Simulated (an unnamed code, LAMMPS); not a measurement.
# What went wrong? amorphous Si (127 atoms)

Program: the unnamed code. The cell: 127 Si.

input.yaml

```yaml
crystal:
  lattice:
    - [13.7871, 0.0, 0.0]
    - [0.0, 13.7871, 0.0]
    - [0.0, 0.0, 13.7871]
  atoms:
    - { symbol: Si, position: [0.315, 0.03086, 0.42704] }
    - { symbol: Si, position: [0.13345, 0.41207, 0.73895] }
    - { symbol: Si, position: [0.61827, 0.65031, 0.69708] }
    - { symbol: Si, position: [0.39799, 0.34713, 0.12447] }
    - { symbol: Si, position: [0.5145, 0.57362, 0.58582] }
    - { symbol: Si, position: [0.9832, 0.64075, 0.71319] }
    - { symbol: Si, position: [0.51322, 0.86828, 0.33341] }
    - { symbol: Si, position: [0.9149, 0.85319, 0.24427] }
    - { symbol: Si, position: [0.39329, 0.9997, 0.93026] }
    - { symbol: Si, position: [0.63027, 0.75676, 0.25354] }
    - { symbol: Si, position: [0.40258, 0.9784, 0.693] }
    - { symbol: Si, position: [0.74968, 0.75272, 0.61357] }
    - { symbol: Si, position: [0.82538, 0.3031, 0.1717] }
    - { symbol: Si, position: [0.98929, 0.4596, 0.98314] }
    - { symbol: Si, position: [0.59068, 0.95415, 0.4638] }
    - { symbol: Si, position: [0.49175, 0.19342, 0.57839] }
    - { symbol: Si, position: [0.07962, 0.30181, 0.62289] }
    - { symbol: Si, position: [0.94658, 0.66902, 0.2145] }
    [... 103 atom lines left out ...]
    - { symbol: Si, position: [0.35316, 0.6085, 0.34707] }
    - { symbol: Si, position: [0.87388, 0.38175, 0.69516] }
    - { symbol: Si, position: [0.84879, 0.58751, 0.82397] }
    - { symbol: Si, position: [0.04089, 0.12419, 0.9396] }
    - { symbol: Si, position: [0.48856, 0.50239, 0.32829] }
    - { symbol: Si, position: [0.24106, 0.52323, 0.64683] }
kpoints:
  mp_grid: { grid: [1, 1, 1], kspacing: 0.3 }
hamiltonian:
  xc: pbe
scf:
  occupations: { method: gaussian, width: 0.025 }
  max_iter: 50
output:
  forces: true
```

The run is started by

```console
> dft run input.yaml --threads 4 --pin off --max-ram 8192MiB --backend cpu --events-out ev --progress --plain --runs-dir out
```

The program printed:

```text
Error: invalid value for `kpoints.mp_grid.kspacing`: mutually exclusive with `grid` — set one or the other
```

It took 0.03 s on 4 threads of Arm Neoverse V2, shared host; peak memory 0.07 GiB.

What is at fault here, and what would mend it?

Both a k-mesh and a spacing: kpoints.mp_grid.kspacing = 0.3.

The fix is to take out kpoints.mp_grid.kspacing.

The program refused it before any cycle.

[Logs are printed without paths, hosts, clocks, repeated set-up lines and the standing remarks that a program may print on its own settings, such as how far it seeks lower states.]

[Hosts, paths, dates, database ids (printed as entryN), source tags and the programs' standing remarks are cut or masked in the printed files.]
